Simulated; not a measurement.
## NaNF6 (built on the sites of a database entry of NaSbF6): phonon inputs changed

Wanted: the effect of changed and faulty phonon settings on NaNF6 (built on the sites of a database entry of NaSbF6).

Main program and level: unnamed code; DFT PBEsol, scalar-relativistic, plane waves, PAW.

The structure was built from a prototype and need not be the compound's stable phase.

### Step 1. Set-up

The structure is cubic, space group Fm-3m (No. 225). Conventional cell: a = 7.777 Å, b = 7.777 Å, c = 7.777 Å, α = 90.00°, β = 90.00°, γ = 90.00°. Nearest to Na lie 6 F at 2.33 Å. Nearest to N lie 6 F at 1.55 Å. Nearest to F lie 1 N at 1.55 Å and 1 Na at 2.33 Å. Farther neighbours and most contacts between anions are not listed.

As a file:

```
Na N F
1.0
     0.00000    3.88832    3.88832
     3.88832    0.00000    3.88832
     3.88832    3.88832    0.00000
Na N F
1 1 6
Cartesian
  3.8883 3.8883 3.8883
  0.0000 0.0000 0.0000
  1.5543 3.8883 3.8883
  3.8883 1.5543 3.8883
  6.2224 3.8883 3.8883
  3.8883 6.2224 3.8883
  3.8883 3.8883 1.5543
  3.8883 3.8883 6.2224
```

### Step 2. Linear response at the zone centre

The cell comes from relaxations at this level that are not shown. The zone centre comes first: it holds the modes that light can see, as far as symmetry allows. The response to a homogeneous field gives the Born charges and the dielectric tensor.

File input.yaml:

```yaml
crystal:
  lattice:
    - [0.0, 3.8883187031, 3.8883187031]
    - [3.8883187031, 0.0, 3.8883187031]
    - [3.8883187031, 3.8883187031, 0.0]
  atoms:
    - { symbol: Na, position: [0.5, 0.5, 0.5] }
    - { symbol: "N", position: [0.0, 0.0, 0.0] }
    - { symbol: F, position: [0.8001369953, 0.1998630047, 0.1998630047] }
    - { symbol: F, position: [0.1998630047, 0.8001369953, 0.1998630047] }
    - { symbol: F, position: [0.1998630047, 0.8001369953, 0.8001369953] }
    - { symbol: F, position: [0.8001369953, 0.1998630047, 0.8001369953] }
    - { symbol: F, position: [0.1998630047, 0.1998630047, 0.8001369953] }
    - { symbol: F, position: [0.8001369953, 0.8001369953, 0.1998630047] }
kpoints:
  mp_grid: { grid: [6, 6, 6] }
hamiltonian:
  xc: pbesol
scf:
  occupations: { method: fixed }
output:
  eigenvalues: true
phonons:
  method: dfpt
  dielectric: true
  rigid_motions: translations
```

Launch:

```sh
dft run input.yaml --threads 8 --pin off --max-ram 14336MiB --backend cpu --events-out ev --progress --plain --runs-dir out
```

Numbers of over 12 decimals in the logs are rounded to 6 here.

What it wrote:

```text
Engine: dft, aarch64-unknown-linux-gnu
Pseudopotentials: kind: paw
Pseudopotential: Na, paw, valence charge 9, recommended cutoff 420 eV (normal), Na.paw
Pseudopotential: N, paw, valence charge 5, recommended cutoff 420 eV (normal), N.paw
Pseudopotential: F, paw, valence charge 7, recommended cutoff 420 eV (normal), F.paw
Functional definition: PBEsol
  exchange = pbesol_x
  correlation = pbesol_c
Crystal: 8 atoms, lattice volume = 117.575 Å³
Basis set: ecut = 420 eV, 2277 PW (Γ), exchange–correlation on 80×80×80 points (8 copies of the dense FFT grid, shifted against one another)
Bands: 36, of which v1, the nominal top of the filled ones, is band 28 counted from 1 (27 counted from 0)
Symmetry: 48 space group operations
k-points: 68 of 216 (irreducible under 2 space group operations, time reversal used)
Non-local potential: Na, projectors of the file, l = 0: 3, l = 1: 2, l = 2: 1
Non-local potential: N, projectors of the file, l = 0: 2, l = 1: 2, l = 2: 1
Non-local potential: F, projectors of the file, l = 0: 2, l = 1: 2, l = 2: 1
PAW form: soft (Blöchl's): semilocal exchange-correlation on the pseudo side does not see the compensation charge
PAW frozen core: Na, regenerated for the run's functional, and the local potential with it (the file was generated under x = pbe(κ = 0.804, μ = 0.219515), c = pbe(β = 0.066725))
PAW frozen core: N, regenerated for the run's functional, and the local potential with it (the file was generated under x = pbe(κ = 0.804, μ = 0.219515), c = pbe(β = 0.066725))
PAW frozen core: F, regenerated for the run's functional, and the local potential with it (the file was generated under x = pbe(κ = 0.804, μ = 0.219515), c = pbe(β = 0.066725))
PAW one-centre angular grid: Na, 110 points (default); XC on 64 Gauss nodes
PAW one-centre angular grid: N, 110 points (default); XC on 64 Gauss nodes
PAW one-centre angular grid: F, 110 points (default); XC on 64 Gauss nodes
Initial density: superposition of atomic densities (neutral atoms: chi_scale 0, normalization atom), corrected by the library's trained network
Initial wavefunctions: pseudopotential atomic-orbital guess
Functional: x = pbesol(κ = 0.804, μ = 0.123457), c = pbesol(β = 0.046)
SCF iter   1: F=—  HF=-6645.604632 eV  |F-HF|=—  |Δ(HF+E_count)|=         —  Δρ=9.05e-3  dr2=3.63e-2  ethr=1.77e-3  ⟨swp⟩=4.0  Hψ=8976  notcnv=0  defer=277
preconditioner: auto → Resta (q_TF=auto, 2.411 Å⁻¹)  ε∞=3.1  [insulator: Δε(μ)=1.841 eV  Ē_g=17.308 eV  n_scr=26 (ndim 8)  ℏωp=25.2 eV  f_vac=0.362  ε∞_Penn≈3.1]
SCF iter   2: F=—  HF=-6645.595308 eV  |F-HF|=—  |Δ(HF+E_count)|=   9.32e-3  Δρ=3.16e-3  dr2=4.33e-3  ethr=6.48e-5  ⟨swp⟩=2.9  Hψ=4945  notcnv=0  defer=397
SCF iter   3: F=—  HF=-6645.595514 eV  |F-HF|=—  |Δ(HF+E_count)|=   2.07e-4  Δρ=1.12e-3  dr2=1.48e-3  ethr=7.73e-6  ⟨swp⟩=3.0  Hψ=3629  notcnv=0  defer=400
SCF iter   4: F=—  HF=-6645.595351 eV  |F-HF|=—  |Δ(HF+E_count)|=   1.64e-4  Δρ=4.71e-4  dr2=1.77e-4  ethr=2.65e-6  ⟨swp⟩=2.1  Hψ=3288  notcnv=0  defer=400
SCF iter   5: F=—  HF=-6645.595431 eV  |F-HF|=—  |Δ(HF+E_count)|=   8.06e-5  Δρ=8.39e-5  dr2=1.55e-5  ethr=3.16e-7  ⟨swp⟩=2.1  Hψ=3039  notcnv=0  defer=272
SCF iter   6: F=—  HF=-6645.595448 eV  |F-HF|=—  |Δ(HF+E_count)|=   1.71e-5  Δρ=2.07e-5  dr2=1.18e-6  ethr=2.77e-8  ⟨swp⟩=2.1  Hψ=2854  notcnv=0  defer=272
SCF iter   7: F=—  HF=-6645.595447 eV  |F-HF|=—  |Δ(HF+E_count)|=   1.56e-6  Δρ=5.28e-6  dr2=4.09e-8  ethr=2.10e-9  ⟨swp⟩=2.1  Hψ=2965  notcnv=0  defer=266
SCF iter   8: F=—  HF=-6645.595447 eV  |F-HF|=—  |Δ(HF+E_count)|=   3.95e-8  Δρ=3.36e-6  dr2=5.29e-9  ethr=7.30e-11  ⟨swp⟩=2.0  Hψ=3934  notcnv=0  defer=266
SCF iter   9: F=—  HF=-6645.595447 eV  |F-HF|=—  |Δ(HF+E_count)|=  4.73e-11  Δρ=4.38e-7  dr2=1.03e-10  ethr=9.44e-12  ⟨swp⟩=2.0  Hψ=3617  notcnv=0  defer=266
SCF iter  10: F=-6645.595447 eV  HF=-6645.595447 eV  |F-HF|=1.82e-12  |Δ(HF+E_count)|=  3.30e-10  Δρ=1.35e-7  dr2=1.26e-11  ethr=1.00e-12  ⟨swp⟩=10.9  Hψ=13030  notcnv=0
SCF 1 converged in 10 iterations: F = -6645.595447 eV  dr2 = 1.26e-11
  greatest PAW one-centre occupation: 0.999 electrons in one spin orbital (limit 2), on the Na atom at site 0 (counted from 0), in its partial waves of l = 0
NSCF: frozen V_eff on 3 k-points
DFPT response loops at Γ: preconditioner auto → none (the input reference at scf.mixing.eps_inf says where Resta's filter doesn't serve); β = 0.50; Broyden in place of MSR1
── the response to a field inside a basis, on 6×6×6 k-points: an SCF that follows is theirs, and a resumed run solves both again ──
Bands: 29, of which v1, the nominal top of the filled ones, is band 28 counted from 1 (27 counted from 0)
k-points: 28 of 216 (irreducible under 12 space group operations)
Initial density: handed on by an earlier stage of this run
Initial wavefunctions: pseudopotential atomic-orbital guess (no wavefunctions were taken with the density)
Eigensolver: Dense (28 Hₖ)
SCF iter   1: F=—  HF=-6645.551640 eV  |F-HF|=—  |Δ(HF+E_count)|=         —  Δρ=5.13e-4  dr2=7.48e-5  ethr=1.00e-1
preconditioner: auto → Resta (q_TF=auto, 2.411 Å⁻¹)  ε∞=5.8  [insulator: Δε(μ)=1.919 eV  Ē_g=11.474 eV  n_scr=26 (ndim 8)  ℏωp=25.2 eV  f_vac=0.367  ε∞_Penn≈5.8]
SCF iter   2: F=—  HF=-6645.551623 eV  |F-HF|=—  |Δ(HF+E_count)|=   1.76e-5  Δρ=1.81e-4  dr2=1.39e-5  ethr=1.34e-7
SCF iter   3: F=—  HF=-6645.551625 eV  |F-HF|=—  |Δ(HF+E_count)|=   2.13e-6  Δρ=8.04e-5  dr2=4.49e-6  ethr=2.47e-8
SCF iter   4: F=—  HF=-6645.551625 eV  |F-HF|=—  |Δ(HF+E_count)|=   1.90e-7  Δρ=2.74e-5  dr2=8.35e-7  ethr=8.02e-9
SCF iter   5: F=-6645.551625 eV  HF=-6645.551625 eV  |F-HF|=7.36e-9  |Δ(HF+E_count)|=   1.04e-7  Δρ=6.05e-6  dr2=6.42e-8  ethr=1.49e-9
SCF 1 converged in 5 iterations: F = -6645.551625 eV  dr2 = 6.42e-8
DFPT response loops at Γ: mixed as the last ones told, above
SCF converged after 10 iterations
Free energy (F): -6645.595447 eV
Harris-Foulkes:  -6645.595447 eV  (|F-HF|=1.82e-12)
Internal energy: -6645.595447 eV  (E = F + TS)
E sigma→0 (E₀):  -6645.595447 eV
Fermi energy:    -1.940783 eV
--- Per-component energies (eV) ---
  E_band       = -696.487421
  E_kinetic    = 1469.488990
  E_local      = -6559.243350  (includes V_loc(G=0)·N_el)
  E_nonlocal   = 603.261560
  E_hartree    = 2480.011806
  E_xc         = -562.385828
  E_vxc        = -724.345231  (∫ρ·V_xc dr)
  E_paw        = -1531.881991  (= ΣΔE_a)
  E_vpaw       = -445.685810  (= ΣTr[D̂ρ^β])
  E_aug_tail   = 0.012567  (compensation charges beyond the density's cutoff)
  E_ewald      = -2545.196648
  E_core_change = 0.337448  (= ΣΔE_core)
  E_smearing   = -0.000000  (= −TS)
  E_closure    = 0.000000  (closes the sum)
  Σ components = -6645.595447   (vs F -6645.595447, Δ=0.00e0)
--- Band table (eV; the first three rows and the last of 68) ---
  k-point 0: bands = [... 24 lower, -2.9917, -1.9408, -1.9408, -1.9408, -0.0626, 3.6983, 3.6983, 3.6983, ... 4 higher]
  k-point 1: bands = [... 24 lower, -2.9760, -1.9739, -1.9739, -1.9596, 0.0698, 3.6039, 3.7580, 3.7580, ... 4 higher]
  k-point 2: bands = [... 24 lower, -2.9431, -2.0373, -2.0373, -1.9988, 0.3337, 3.4077, 3.8761, 3.8761, ... 4 higher]
  k-point 67: bands = [... 24 lower, -3.0357, -2.1781, -2.1781, -1.9448, 0.5243, 3.8220, 3.8220, 3.9189, ... 4 higher]
--- Phonons (Γ-DFPT): 4 representative perturbations + reference, on 68 of 216 k-points (Σ response iterations 16) ---
  k mesh reduced under 2 symmetry operations, with k and −k counted as one. Each operation leaves every solved perturbation unchanged. A smaller set is not considered because the run solves the response to a homogeneous field
  ASR residual: 2.312e-4 → 0.000e0 eV/Å²; symmetrization residual: 4.090e-6 eV/Å²
  ASR residual per site (eV/Å²): 2.31e-4 1.75e-5 1.26e-4 1.26e-4 1.26e-4 1.26e-4 1.26e-4 1.26e-4
  Γ frequencies (cm⁻¹): -69.87 -69.87 -69.87 0.00 0.00 0.00 105.37 105.37 105.37 308.18 308.18 308.18 322.01 322.01 346.72 346.72 346.72 465.17 465.17 465.17 617.17 691.24 691.24 691.24
  ε∞ (high-frequency dielectric tensor):
        1.929260    -0.000000     0.000000
       -0.000000     1.929260     0.000000
        0.000000     0.000000     1.929260
  softest optical mode at Γ: -69.87 cm⁻¹; the repairs (sum rule, projections) moved no ω² at Γ by more than (2.15 cm⁻¹)²
  Born effective charges Z* (e; rows j = field, columns β = displacement):
    site 0:
         1.29186    0.00000   -0.00000
        -0.00000    1.29186   -0.00000
         0.00000    0.00000    1.29186
    site 1:
         3.35143   -0.00000    0.00000
         0.00000    3.35143   -0.00000
        -0.00000    0.00000    3.35143
    site 2:
        -1.60370   -0.00000    0.00000
        -0.00000   -0.35897   -0.00000
         0.00000    0.00000   -0.35897
    site 3:
        -0.35897    0.00000   -0.00000
         0.00000   -1.60370   -0.00000
         0.00000    0.00000   -0.35897
    site 4:
        -1.60370   -0.00000   -0.00000
        -0.00000   -0.35897   -0.00000
         0.00000    0.00000   -0.35897
    site 5:
        -0.35897    0.00000   -0.00000
         0.00000   -1.60370    0.00000
         0.00000   -0.00000   -0.35897
    site 6:
        -0.35897   -0.00000    0.00000
        -0.00000   -0.35897    0.00000
         0.00000   -0.00000   -1.60370
    site 7:
        -0.35897   -0.00000    0.00000
         0.00000   -0.35897    0.00000
        -0.00000    0.00000   -1.60370
  Z* charge neutrality: 3.142e-3 e pre-enforcement
  solved inside a basis spanned on kpoints, on 6×6×6 k-points, its susceptibility summed on 10×10×10: ε∞ is read to err by 3.2e-3, Z* by 1.1e-2 e (field_mesh: kpoints solves on kpoints); Z* is corrected for what the basis lacks
  optical modes at Γ without the LO–TO term, one row a degenerate level:
      ω (cm⁻¹)  modes    IR ((D/Å)²/amu)
        -69.87      3             0.0000
        105.37      3            17.0991
        308.18      3             0.0000
        322.01      2             0.0000
        346.72      3            33.8298
        465.17      3             0.0000
        617.17      1             0.0000
        691.24      3            30.2127
  optical modes at Γ + LO–TO along q̂ = [1.0000, 0.0000, 0.0000]:
      ω (cm⁻¹)  modes    IR ((D/Å)²/amu)
        -69.87      3             0.0000
        105.37      2            11.3994
        182.07      1             0.8527
        308.18      3             0.0000
        322.01      2             0.0000
[...]
optical modes at Γ + LO–TO along q̂ = [0.0000, 1.0000, 0.0000]:
      ω (cm⁻¹)  modes    IR ((D/Å)²/amu)
[...]
783.46      1            18.6508
  optical modes at Γ + LO–TO along q̂ = [0.0000, 0.0000, 1.0000]:
      ω (cm⁻¹)  modes    IR ((D/Å)²/amu)
        -69.87      3             0.0000
        105.37      2            11.3994
        182.07      1             0.8527
        308.18      3             0.0000
        322.01      2             0.0000
        346.72      2            22.5532
        465.17      3             0.0000
        465.28      1             7.5437
        617.17      1             0.0000
        691.24      2            20.1418
        783.46      1            18.6508
```

The job ended after 45 s (8 threads of Arm Neoverse V2, shared host; peak memory 1.4 GiB).

This step gave:

| Quantity | Value |
| --- | --- |
| gap on the k-mesh | 1.878 eV |
| volume per atom | 14.70 Å³ |
| sum-rule residual before enforcement | 2.31e-4 eV/Å² |
| miss of the charge sum rule | 0.003142 e |
| estimated error of the dielectric tensor | 0.003227 |
| estimated error of the Born charges | 0.01135 e |
| point group | m-3m |
| highest optical mode at the zone centre (no LO-TO term) | 691.2 cm⁻¹ |
| lowest optical zone-centre mode | -69.87 cm⁻¹ |
| mean high-frequency dielectric constant | 1.929 |
| largest Born charge (third of the trace) | 3.351 e |
| top of the zone-centre spectrum with the field | 783.5 cm⁻¹ |

Without the LO-TO term. Patterns of degenerate modes are one choice out of their space. Modes at Γ, with each element's share of the kinetic energy (negative means imaginary):

| mode | frequency (cm⁻¹) | symmetry | Na % | N % | F % |
| --- | --- | --- | --- | --- | --- |
| 1 | -69.9 | T1g | 0 | 0 | 100 |
| 2 | -69.9 | T1g | 0 | 0 | 100 |
| 3 | -69.9 | T1g | 0 | 0 | 100 |
| 4 | 0.0 | acoustic | 15 | 9 | 76 |
| 5 | 0.0 | acoustic | 15 | 9 | 75 |
| 6 | 0.0 | acoustic | 15 | 9 | 75 |
| 7 | 105.4 | T1u | 81 | 0 | 19 |
| 8 | 105.4 | T1u | 81 | 0 | 19 |
| 9 | 105.4 | T1u | 81 | 0 | 19 |
| 10 | 308.2 | T2u | 0 | 0 | 100 |
| 11 | 308.2 | T2u | 0 | 0 | 100 |
| 12 | 308.2 | T2u | 0 | 0 | 100 |
| 13 | 322.0 | Eg | 0 | 0 | 100 |
| 14 | 322.0 | Eg | 0 | 0 | 100 |
| 15 | 346.7 | T1u | 3 | 22 | 75 |
| 16 | 346.7 | T1u | 3 | 22 | 75 |
| 17 | 346.7 | T1u | 3 | 22 | 75 |
| 18 | 465.2 | T2g | 0 | 0 | 100 |
| 19 | 465.2 | T2g | 0 | 0 | 100 |
| 20 | 465.2 | T2g | 0 | 0 | 100 |
| 21 | 617.2 | A1g | 0 | 0 | 100 |
| 22 | 691.2 | T1u | 1 | 69 | 30 |
| 23 | 691.2 | T1u | 1 | 69 | 30 |
| 24 | 691.2 | T1u | 1 | 69 | 30 |

Displacements in mode 3 (-69.9 cm⁻¹), the largest set to 1:
```
Na1  0.00  0.00  0.00
N2   0.00  0.00  0.00
F3   0.00 -1.00  0.74
F4   1.00  0.00 -0.83
F5   0.00  1.00 -0.74
F6  -1.00  0.00  0.83
F7  -0.74  0.83  0.00
F8   0.74 -0.83  0.00
```

Displacements in mode 22 (691.2 cm⁻¹), the largest set to 1:
```
Na1  0.00 -0.02 -0.09
N2   0.00  0.18  1.00
F3   0.00 -0.05 -0.25
F4   0.00  0.04 -0.25
F5   0.00 -0.05 -0.25
F6   0.00  0.04 -0.25
F7   0.00 -0.05  0.19
F8   0.00 -0.05  0.19
```

Before it was imposed, the acoustic sum rule was missed by 2.3e-4 eV/Å² and the charge sum rule by 0.0031 e. Small misses are needed for a sound result but don't prove that mesh and cutoff are converged. The lowest optical mode is imaginary, 69.9i cm⁻¹, so the energy falls along it.

(Continued in part 2 of 2.)

[Logs are printed without paths, hosts, clocks, repeated set-up lines and the standing remarks that a program may print on its own settings, such as how far it seeks lower states.]

[Hosts, paths, dates, database ids (printed as entryN), source tags and the programs' standing remarks are cut or masked in the printed files.]
